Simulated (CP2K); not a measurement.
# Near-edge X-ray absorption of dimethyl sulfoxide monohydrate by TDDFT

Aim: the absorption lines of gas-phase dimethyl sulfoxide monohydrate (S L₂,₃ and O K edges), atom by atom, and how they depend on functional, basis and the core-level correction.

Main program and level: CP2K 2026.2; linear-response TDDFT with core-valence separation, all-electron GAPW.

Report form: the programs' logs are mostly left out.

### 1. The structure

Bond lengths: C1–S2 1.811 Å, S2–C3 1.811 Å, S2–O4 1.502 Å, C1–H6 1.092 Å, C1–H7 1.092 Å, C1–H8 1.093 Å, C3–H9 1.093 Å, C3–H10 1.092 Å, C3–H11 1.092 Å, O5–H12 0.969 Å, O5–H13 0.982 Å. Angles: C1–S2–C3 95.6°, C1–S2–O4 107.5°, C3–S2–O4 107.5°, S2–C1–H6 108.5°, S2–C1–H7 109.5°, S2–C1–H8 110.0°, H6–C1–H7 109.3°, H6–C1–H8 109.4°, H7–C1–H8 110.1°, S2–C3–H9 110.0°, S2–C3–H10 108.5°, S2–C3–H11 109.4°, H9–C3–H10 109.4°, H9–C3–H11 110.1°.

### 2. Relaxing the start structure

The start structure is a rough guess, built from the bonding pattern.

Input file run.inp:

```
&GLOBAL
  PROJECT mol
  RUN_TYPE GEO_OPT
  PRINT_LEVEL LOW
  PREFERRED_DIAG_LIBRARY SCALAPACK
&END GLOBAL
&MOTION
  &GEO_OPT
    OPTIMIZER BFGS
    MAX_ITER 160
    MAX_FORCE 1.0E-3
    RMS_FORCE 6.0E-4
    MAX_DR 2.0E-2
    RMS_DR 1.0E-2
  &END GEO_OPT
&END MOTION
&FORCE_EVAL
  &DFT
    BASIS_SET_FILE_NAME BASIS_MOLOPT_UZH
    POTENTIAL_FILE_NAME POTENTIAL_UZH
    CHARGE 0
    &MGRID
      CUTOFF 320
      REL_CUTOFF 40
    &END MGRID
    &SCF
      EPS_SCF 1.0E-6
      MAX_SCF 60
    &END SCF
    &XC
      &XC_FUNCTIONAL PBE
      &END XC_FUNCTIONAL
    &END XC
  &END DFT
  &SUBSYS
    &CELL
      ABC 11 11 11
      PERIODIC XYZ
    &END CELL
    &TOPOLOGY
      &CENTER_COORDINATES
      &END CENTER_COORDINATES
    &END TOPOLOGY
    &COORD
      C     1.646200   -0.234100   -0.063400
      S     0.217200   -1.121900    0.607400
      C    -0.706600   -1.169500   -0.949700
      O    -0.504300   -0.183100    1.531900
      O    -1.187400    2.319800    0.703800
      H     2.353900   -0.051600    0.748600
      H     2.126300   -0.845000   -0.831400
      H     1.327200    0.720700   -0.487900
      H    -0.872700   -0.153900   -1.316600
      H    -1.669900   -1.651300   -0.767200
      H    -0.146300   -1.748500   -1.687500
      H    -1.629200    2.695000    1.480700
      H    -0.954400    1.423500    1.031300
    &END COORD
    &KIND C
      BASIS_SET TZV2P-MOLOPT-PBE-GTH-q4
      POTENTIAL GTH-PBE-q4
    &END KIND
    &KIND S
      BASIS_SET TZV2P-MOLOPT-PBE-GTH-q6
      POTENTIAL GTH-PBE-q6
    &END KIND
    &KIND O
      BASIS_SET TZV2P-MOLOPT-PBE-GTH-q6
      POTENTIAL GTH-PBE-q6
    &END KIND
    &KIND H
      BASIS_SET TZV2P-MOLOPT-PBE-GTH-q1
      POTENTIAL GTH-PBE-q1
    &END KIND
  &END SUBSYS
&END FORCE_EVAL
```

Launch:

```
$ OMP_NUM_THREADS=2 cp2k.psmp -i run.inp -o run.out
```

Elapsed: 2.5 min, on 2 threads of Arm Neoverse V2, shared host; peak memory 0.76 GiB.

The optimisation converged. Bond lengths (Å): C1–S2 1.817, S2–C3 1.816, S2–O4 1.508, C–H 1.096 to 1.098, O–H 0.969 to 0.989.

### 3. S L₂,₃ edge, PBEh(45%), aug-cc-pVDZ

These atoms are excited: S2 (bonded to 2 C and O).

Input file run.inp:

```
&GLOBAL
  PROJECT mol
  RUN_TYPE ENERGY
  PRINT_LEVEL LOW
  PREFERRED_DIAG_LIBRARY SCALAPACK
&END GLOBAL
&FORCE_EVAL
  &DFT
    BASIS_SET_FILE_NAME EMSL_BASIS_SETS
    POTENTIAL_FILE_NAME POTENTIAL
    AUTO_BASIS RI_XAS MEDIUM
    CHARGE 0
    &MGRID
      CUTOFF 300
      REL_CUTOFF 50
      NGRIDS 5
    &END MGRID
    &QS
      METHOD GAPW
    &END QS
    &POISSON
      PERIODIC NONE
      PSOLVER WAVELET
    &END POISSON
    &SCF
      SCF_GUESS ATOMIC
      EPS_SCF 1.0E-07
      MAX_SCF 60
    &END SCF
    &RELATIVISTIC
      METHOD ZORA
      ZORA_TYPE MP
      TRANSFORMATION ATOM
    &END RELATIVISTIC
    &XC
      &XC_FUNCTIONAL
        &HYB_GGA_XC_PBEH
          _BETA 0.45
        &END HYB_GGA_XC_PBEH
      &END XC_FUNCTIONAL
      &HF
        FRACTION 0.45
        &MEMORY
          MAX_MEMORY 4800
        &END MEMORY
      &END HF
    &END XC
    &XAS_TDP
      &DONOR_STATES
        DEFINE_EXCITED BY_INDEX
        ATOM_LIST 2
        STATE_TYPES 2p
        N_SEARCH 9
        LOCALIZE
      &END DONOR_STATES
      TAMM_DANCOFF T
      N_EXCITED 14
      EXCITATIONS RCS_SINGLET
      EXCITATIONS RCS_TRIPLET
      SOC
      GRID S 150 200
      &KERNEL
        RI_REGION 3
        &XC_FUNCTIONAL
          &HYB_GGA_XC_PBEH
            _BETA 0.45
          &END HYB_GGA_XC_PBEH
        &END XC_FUNCTIONAL
        &EXACT_EXCHANGE
          FRACTION 0.45
        &END EXACT_EXCHANGE
      &END KERNEL
    &END XAS_TDP
    &LOCALIZE
    &END LOCALIZE
  &END DFT
  &SUBSYS
    &CELL
      ABC 13 13 13
      PERIODIC NONE
    &END CELL
    &TOPOLOGY
      &CENTER_COORDINATES
      &END CENTER_COORDINATES
    &END TOPOLOGY
    &COORD
      C     1.667398   -0.223748   -0.091030
      S     0.251769   -1.138716    0.586791
      C    -0.728922   -1.174460   -0.941418
      O    -0.458690   -0.204211    1.533393
      O    -1.193451    2.280341    0.697131
      H     2.364758   -0.065025    0.739619
      H     2.148198   -0.833239   -0.867686
      H     1.324462    0.739460   -0.490574
      H    -0.913379   -0.144989   -1.275532
      H    -1.674803   -1.669872   -0.694395
      H    -0.190015   -1.754781   -1.701712
      H    -1.628855    2.782285    1.402899
      H    -0.968469    1.406956    1.102515
    &END COORD
    &KIND C
      BASIS_SET aug-cc-pVDZ
      POTENTIAL ALL
    &END KIND
    &KIND S
      BASIS_SET aug-cc-pVDZ
      POTENTIAL ALL
    &END KIND
    &KIND O
      BASIS_SET aug-cc-pVDZ
      POTENTIAL ALL
    &END KIND
    &KIND H
      BASIS_SET aug-cc-pVDZ
      POTENTIAL ALL
    &END KIND
  &END SUBSYS
&END FORCE_EVAL
```

It took 72 s on 2 threads; peak memory 1.9 GiB.

191 basis functions. The leading line of an atom is its first one with 35 % of the strongest within 2.5 eV of its lowest line over the strength cut. The first lines with a strength over 0.0003, states within 0.01 eV together:

```csv
atom,energy (eV),states,"strength, one atom"
S2 (bonded to 2 C and O),166.35,3,0.0003
,166.36,1,0.0003
,166.51,2,0.0050
,166.52,2,0.0005
,166.97,1,0.0023
,167.57,2,0.0010
,167.62,2,0.0030
```

Broadened with Gaussians of full width 0.5 eV, alike atoms added (oscillator strength per eV; rows of zeros left out):

```csv
E (eV),sum
166.00,0.001
166.25,0.006
166.50,0.012
166.75,0.008
167.00,0.005
167.25,0.004
167.50,0.011
167.75,0.025
168.00,0.031
168.25,0.016
168.50,0.004
168.75,0.004
169.00,0.015
169.25,0.020
169.50,0.010
169.75,0.004
170.00,0.002
170.25,0.002
170.50,0.002
170.75,0.002
171.00,0.003
171.25,0.003
171.50,0.002
171.75,0.001
172.00,0.001
172.25,0.002
```

### 4. GW2X correction, S L₂,₃ edge

Changed: GW2X switched on. The orbitals of the earlier run with this functional and basis are copied in, so most of the SCF is skipped.

run.inp, as its differences from that of step 3:

```diff
@@ -25,3 +25,3 @@
     &SCF
-      SCF_GUESS ATOMIC
+      SCF_GUESS RESTART
       EPS_SCF 1.0E-07
@@ -72,2 +72,4 @@
       &END KERNEL
+      &GW2X
+      &END GW2X
     &END XAS_TDP
```

Wall time 28 s (2 threads); peak memory 2 GiB.

The closing ENERGY line (-629.332 Ha) differs from the SCF total energy (-631.025 Ha); it is printed after the GW2X step and isn't used here.

The lowest line over the strength cut lies at 169.65 eV, against 166.35 eV (PBEh(45%), aug-cc-pVDZ).

Core ionisation energies at this level: S2 173.63/173.69/174.82 eV; the 2p½ level lies 1.16 eV above the 2p3/2 pair.

### 5. O K edge, PBEh(45%), aug-cc-pVDZ

These atoms are excited: O4 (bonded to S, takes 1 H bond) and O5 (bonded to 2 H, gives 1 H bond).

run.inp, as its differences from that of step 4:

```diff
@@ -25,3 +25,3 @@
     &SCF
-      SCF_GUESS RESTART
+      SCF_GUESS ATOMIC
       EPS_SCF 1.0E-07
@@ -29,7 +29,2 @@
     &END SCF
-    &RELATIVISTIC
-      METHOD ZORA
-      ZORA_TYPE MP
-      TRANSFORMATION ATOM
-    &END RELATIVISTIC
     &XC
@@ -50,4 +45,4 @@
         DEFINE_EXCITED BY_INDEX
-        ATOM_LIST 2
-        STATE_TYPES 2p
+        ATOM_LIST 4 5
+        STATE_TYPES 1s 1s
         N_SEARCH 9
@@ -56,7 +51,4 @@
       TAMM_DANCOFF T
-      N_EXCITED 14
-      EXCITATIONS RCS_SINGLET
-      EXCITATIONS RCS_TRIPLET
-      SOC
-      GRID S 150 200
+      N_EXCITED 24
+      GRID O 150 200
       &KERNEL
@@ -72,4 +64,2 @@
       &END KERNEL
-      &GW2X
-      &END GW2X
     &END XAS_TDP
```

Elapsed: 70 s, on 2 threads; peak memory 2 GiB.

191 basis functions. The leading line of an atom is its first one with 35 % of the strongest within 2.5 eV of its lowest line over the strength cut. The first lines with a strength over 0.0015, states within 0.01 eV together:

```csv
atom,energy (eV),states,"strength, one atom"
"O4 (bonded to S, takes 1 H bond)",528.74,1,0.0362
,529.88,1,0.0145
,530.73,1,0.0017
,531.02,1,0.0087
,532.12,1,0.0015
,532.73,1,0.0033
,533.01,1,0.0054
"O5 (bonded to 2 H, gives 1 H bond)",529.47,1,0.0129
,530.69,1,0.0029
,531.11,1,0.0060
,531.45,1,0.0055
,531.79,1,0.0044
,531.81,1,0.0020
,532.38,2,0.0018
```

On this uncorrected scale the thresholds (GW2X ionisation energy less its shift, from the run below) lie at O4 532.3 and O5 531.9 eV; lines above them are discretised continuum.

Broadened with Gaussians of full width 0.5 eV, alike atoms added (oscillator strength per eV; rows of zeros left out):

```csv
E (eV),sum,O4,O5
528.25,0.005,0.005,0.000
528.50,0.036,0.036,0.000
528.75,0.068,0.068,0.000
529.00,0.034,0.032,0.002
529.25,0.019,0.004,0.014
529.50,0.029,0.005,0.024
529.75,0.032,0.022,0.010
530.00,0.024,0.023,0.001
530.25,0.007,0.006,0.001
530.50,0.007,0.003,0.004
530.75,0.019,0.010,0.009
531.00,0.032,0.018,0.015
531.25,0.028,0.010,0.017
531.50,0.020,0.003,0.017
531.75,0.018,0.002,0.016
532.00,0.012,0.003,0.009
532.25,0.009,0.004,0.005
532.50,0.014,0.006,0.008
532.75,0.034,0.013,0.021
533.00,0.040,0.015,0.025
533.25,0.026,0.008,0.017
533.50,0.023,0.014,0.009
533.75,0.027,0.020,0.008
534.00,0.025,0.008,0.016
534.25,0.030,0.005,0.025
534.50,0.032,0.006,0.026
```

### 6. GW2X correction, O K edge

Changed: GW2X switched on. The orbitals of the earlier run with this functional and basis are copied in, so most of the SCF is skipped.

run.inp, as its differences from that of step 5:

```diff
@@ -25,3 +25,3 @@
     &SCF
-      SCF_GUESS ATOMIC
+      SCF_GUESS RESTART
       EPS_SCF 1.0E-07
@@ -64,2 +64,4 @@
       &END KERNEL
+      &GW2X
+      &END GW2X
     &END XAS_TDP
```

Run time: 29 s. Hardware: 2 threads; peak memory 2 GiB.

The closing ENERGY line (-627.618 Ha) differs from the SCF total energy (-629.311 Ha); it is printed after the GW2X step and isn't used here.

Against PBEh(45%) in aug-cc-pVDZ, the leading lines move by +4.14 eV (O4, to 532.88) and +5.82 eV (O5, to 535.29).

```csv
atom,GW2X shift (eV),core ionisation energy (eV),leading line (eV),term value (eV)
O4,4.15,536.42,532.88,3.54
O5,5.82,537.69,535.29,2.40
```

### 7. Another functional, S L₂,₃ edge

Changed: functional from PBEh(45%) to PBE0.

run.inp, as its differences from that of step 3:

```diff
@@ -37,3 +37,2 @@
         &HYB_GGA_XC_PBEH
-          _BETA 0.45
         &END HYB_GGA_XC_PBEH
@@ -41,3 +40,3 @@
       &HF
-        FRACTION 0.45
+        FRACTION 0.25
         &MEMORY
@@ -65,3 +64,2 @@
           &HYB_GGA_XC_PBEH
-            _BETA 0.45
           &END HYB_GGA_XC_PBEH
@@ -69,3 +67,3 @@
         &EXACT_EXCHANGE
-          FRACTION 0.45
+          FRACTION 0.25
         &END EXACT_EXCHANGE
```

Wall time 69 s (2 threads); peak memory 1.9 GiB; 1.9 min of CPU time.

The lowest line over the strength cut lies at 162.58 eV, against 166.35 eV (PBEh(45%), aug-cc-pVDZ).

### 8. Another basis, S L₂,₃ edge

Changed: basis from aug-cc-pVDZ to pc-1.

run.inp, as its differences from that of step 3:

```diff
@@ -101,3 +101,3 @@
     &KIND C
-      BASIS_SET aug-cc-pVDZ
+      BASIS_SET pc-1
       POTENTIAL ALL
@@ -105,3 +105,3 @@
     &KIND S
-      BASIS_SET aug-cc-pVDZ
+      BASIS_SET pc-1
       POTENTIAL ALL
@@ -109,3 +109,3 @@
     &KIND O
-      BASIS_SET aug-cc-pVDZ
+      BASIS_SET pc-1
       POTENTIAL ALL
@@ -113,3 +113,3 @@
     &KIND H
-      BASIS_SET aug-cc-pVDZ
+      BASIS_SET pc-1
       POTENTIAL ALL
```

Run time: 42 s. Hardware: 2 threads; peak memory 1.3 GiB.

The lowest line over the strength cut lies at 165.66 eV, against 166.35 eV (PBEh(45%), aug-cc-pVDZ).

```csv
atom,energy (eV),states,"strength, one atom"
S2 (bonded to 2 C and O),165.66,2,0.0007
,165.82,2,0.0055
,165.84,2,0.0012
,166.32,1,0.0028
```

### 9. Another functional, O K edge

Changed: functional from PBEh(45%) to PBE.

run.inp, as its differences from that of step 5:

```diff
@@ -31,12 +31,5 @@
       &XC_FUNCTIONAL
-        &HYB_GGA_XC_PBEH
-          _BETA 0.45
-        &END HYB_GGA_XC_PBEH
+        &PBE
+        &END PBE
       &END XC_FUNCTIONAL
-      &HF
-        FRACTION 0.45
-        &MEMORY
-          MAX_MEMORY 4800
-        &END MEMORY
-      &END HF
     &END XC
@@ -56,9 +49,5 @@
         &XC_FUNCTIONAL
-          &HYB_GGA_XC_PBEH
-            _BETA 0.45
-          &END HYB_GGA_XC_PBEH
+          &PBE
+          &END PBE
         &END XC_FUNCTIONAL
-        &EXACT_EXCHANGE
-          FRACTION 0.45
-        &END EXACT_EXCHANGE
       &END KERNEL
```

Run time: 42 s. Hardware: 2 threads; peak memory 1.2 GiB.

Against PBEh(45%) in aug-cc-pVDZ, the leading lines move by -18.96 eV (O4, to 509.78) and -19.02 eV (O5, to 510.45); the strength of O4's goes from 0.0362 to 0.0047, so the two may not be the same state. The next line of O4 over the strength cut lies 0.24 eV higher, against 1.14.

### 10. Another basis, O K edge

Changed: basis from aug-cc-pVDZ to 6-31G*.

run.inp, as its differences from that of step 5:

```diff
@@ -93,3 +93,3 @@
     &KIND C
-      BASIS_SET aug-cc-pVDZ
+      BASIS_SET 6-31G*
       POTENTIAL ALL
@@ -97,3 +97,3 @@
     &KIND S
-      BASIS_SET aug-cc-pVDZ
+      BASIS_SET 6-31G*
       POTENTIAL ALL
@@ -101,3 +101,3 @@
     &KIND O
-      BASIS_SET aug-cc-pVDZ
+      BASIS_SET 6-31G*
       POTENTIAL ALL
@@ -105,3 +105,3 @@
     &KIND H
-      BASIS_SET aug-cc-pVDZ
+      BASIS_SET 6-31G*
       POTENTIAL ALL
```

Elapsed: 37 s, on 2 threads; peak memory 1.2 GiB.

Against PBEh(45%) in aug-cc-pVDZ, the leading lines move by -0.05 eV (O4, to 528.69) and +0.51 eV (O5, to 529.98). The next line of O4 over the strength cut lies 1.21 eV higher, against 1.14.

```csv
atom,energy (eV),states,"strength, one atom"
"O4 (bonded to S, takes 1 H bond)",528.69,1,0.0361
,529.90,1,0.0161
,531.91,1,0.0138
,532.84,1,0.0046
"O5 (bonded to 2 H, gives 1 H bond)",529.98,1,0.0234
,531.10,1,0.0121
,532.40,1,0.0049
,533.64,1,0.0036
```

### 11. The S L₂,₃ edge level by level

```csv
level,exact exchange (%),S2 (eV)
PBE0,25,162.7
PBEh(45%),45,166.5
PBEh(45%) + GW2X,45,169.8
```

First maxima of the broadened partial spectra.

### 12. The O K edge level by level

```csv
level,exact exchange (%),O4 (eV),O5 (eV)
PBE,0,509.78,510.45
PBEh(45%),45,528.74,529.47
PBEh(45%) + GW2X,45,532.88,535.29
```

Leading lines.

### 13. Outcome

```yaml
o_1s_ionisation_energy_pbeh_45_gw2x: O4 536.42 and O5 537.69 eV
s_l_edge_leading_lines_pbeh_45_gw2x: S2 169.79 eV
o_k_edge_leading_lines_pbeh_45_gw2x: O4 532.88 eV and O5 535.29 eV
```

**Reading.** At the O K edge the leading line of O4 moves from 509.8 eV (PBE) to 528.7 eV (PBEh(45%)); with GW2X it lies at 532.9 eV (PBEh(45%)). At PBEh(45%) + GW2X the leading lines run from O4 (bonded to S, takes 1 H bond) to O5 (bonded to 2 H, gives 1 H bond) over 2.41 eV. Lines are vertical, at one geometry, with no vibrational structure. GW2X ionisation energies and lines can be off by 1 to 2 eV either way, and a good line position may hide errors that cancel. Rydberg lines, and the discretised continuum above threshold, depend on the basis and the box. This is one low-energy arrangement of the cluster, relaxed without a dispersion correction; others exist.

[Logs are printed without paths, hosts, clocks, repeated set-up lines and the standing remarks that a program may print on its own settings, such as how far it seeks lower states.]

[Hosts, paths, dates, database ids (printed as entryN), source tags and the programs' standing remarks are cut or masked in the printed files.]
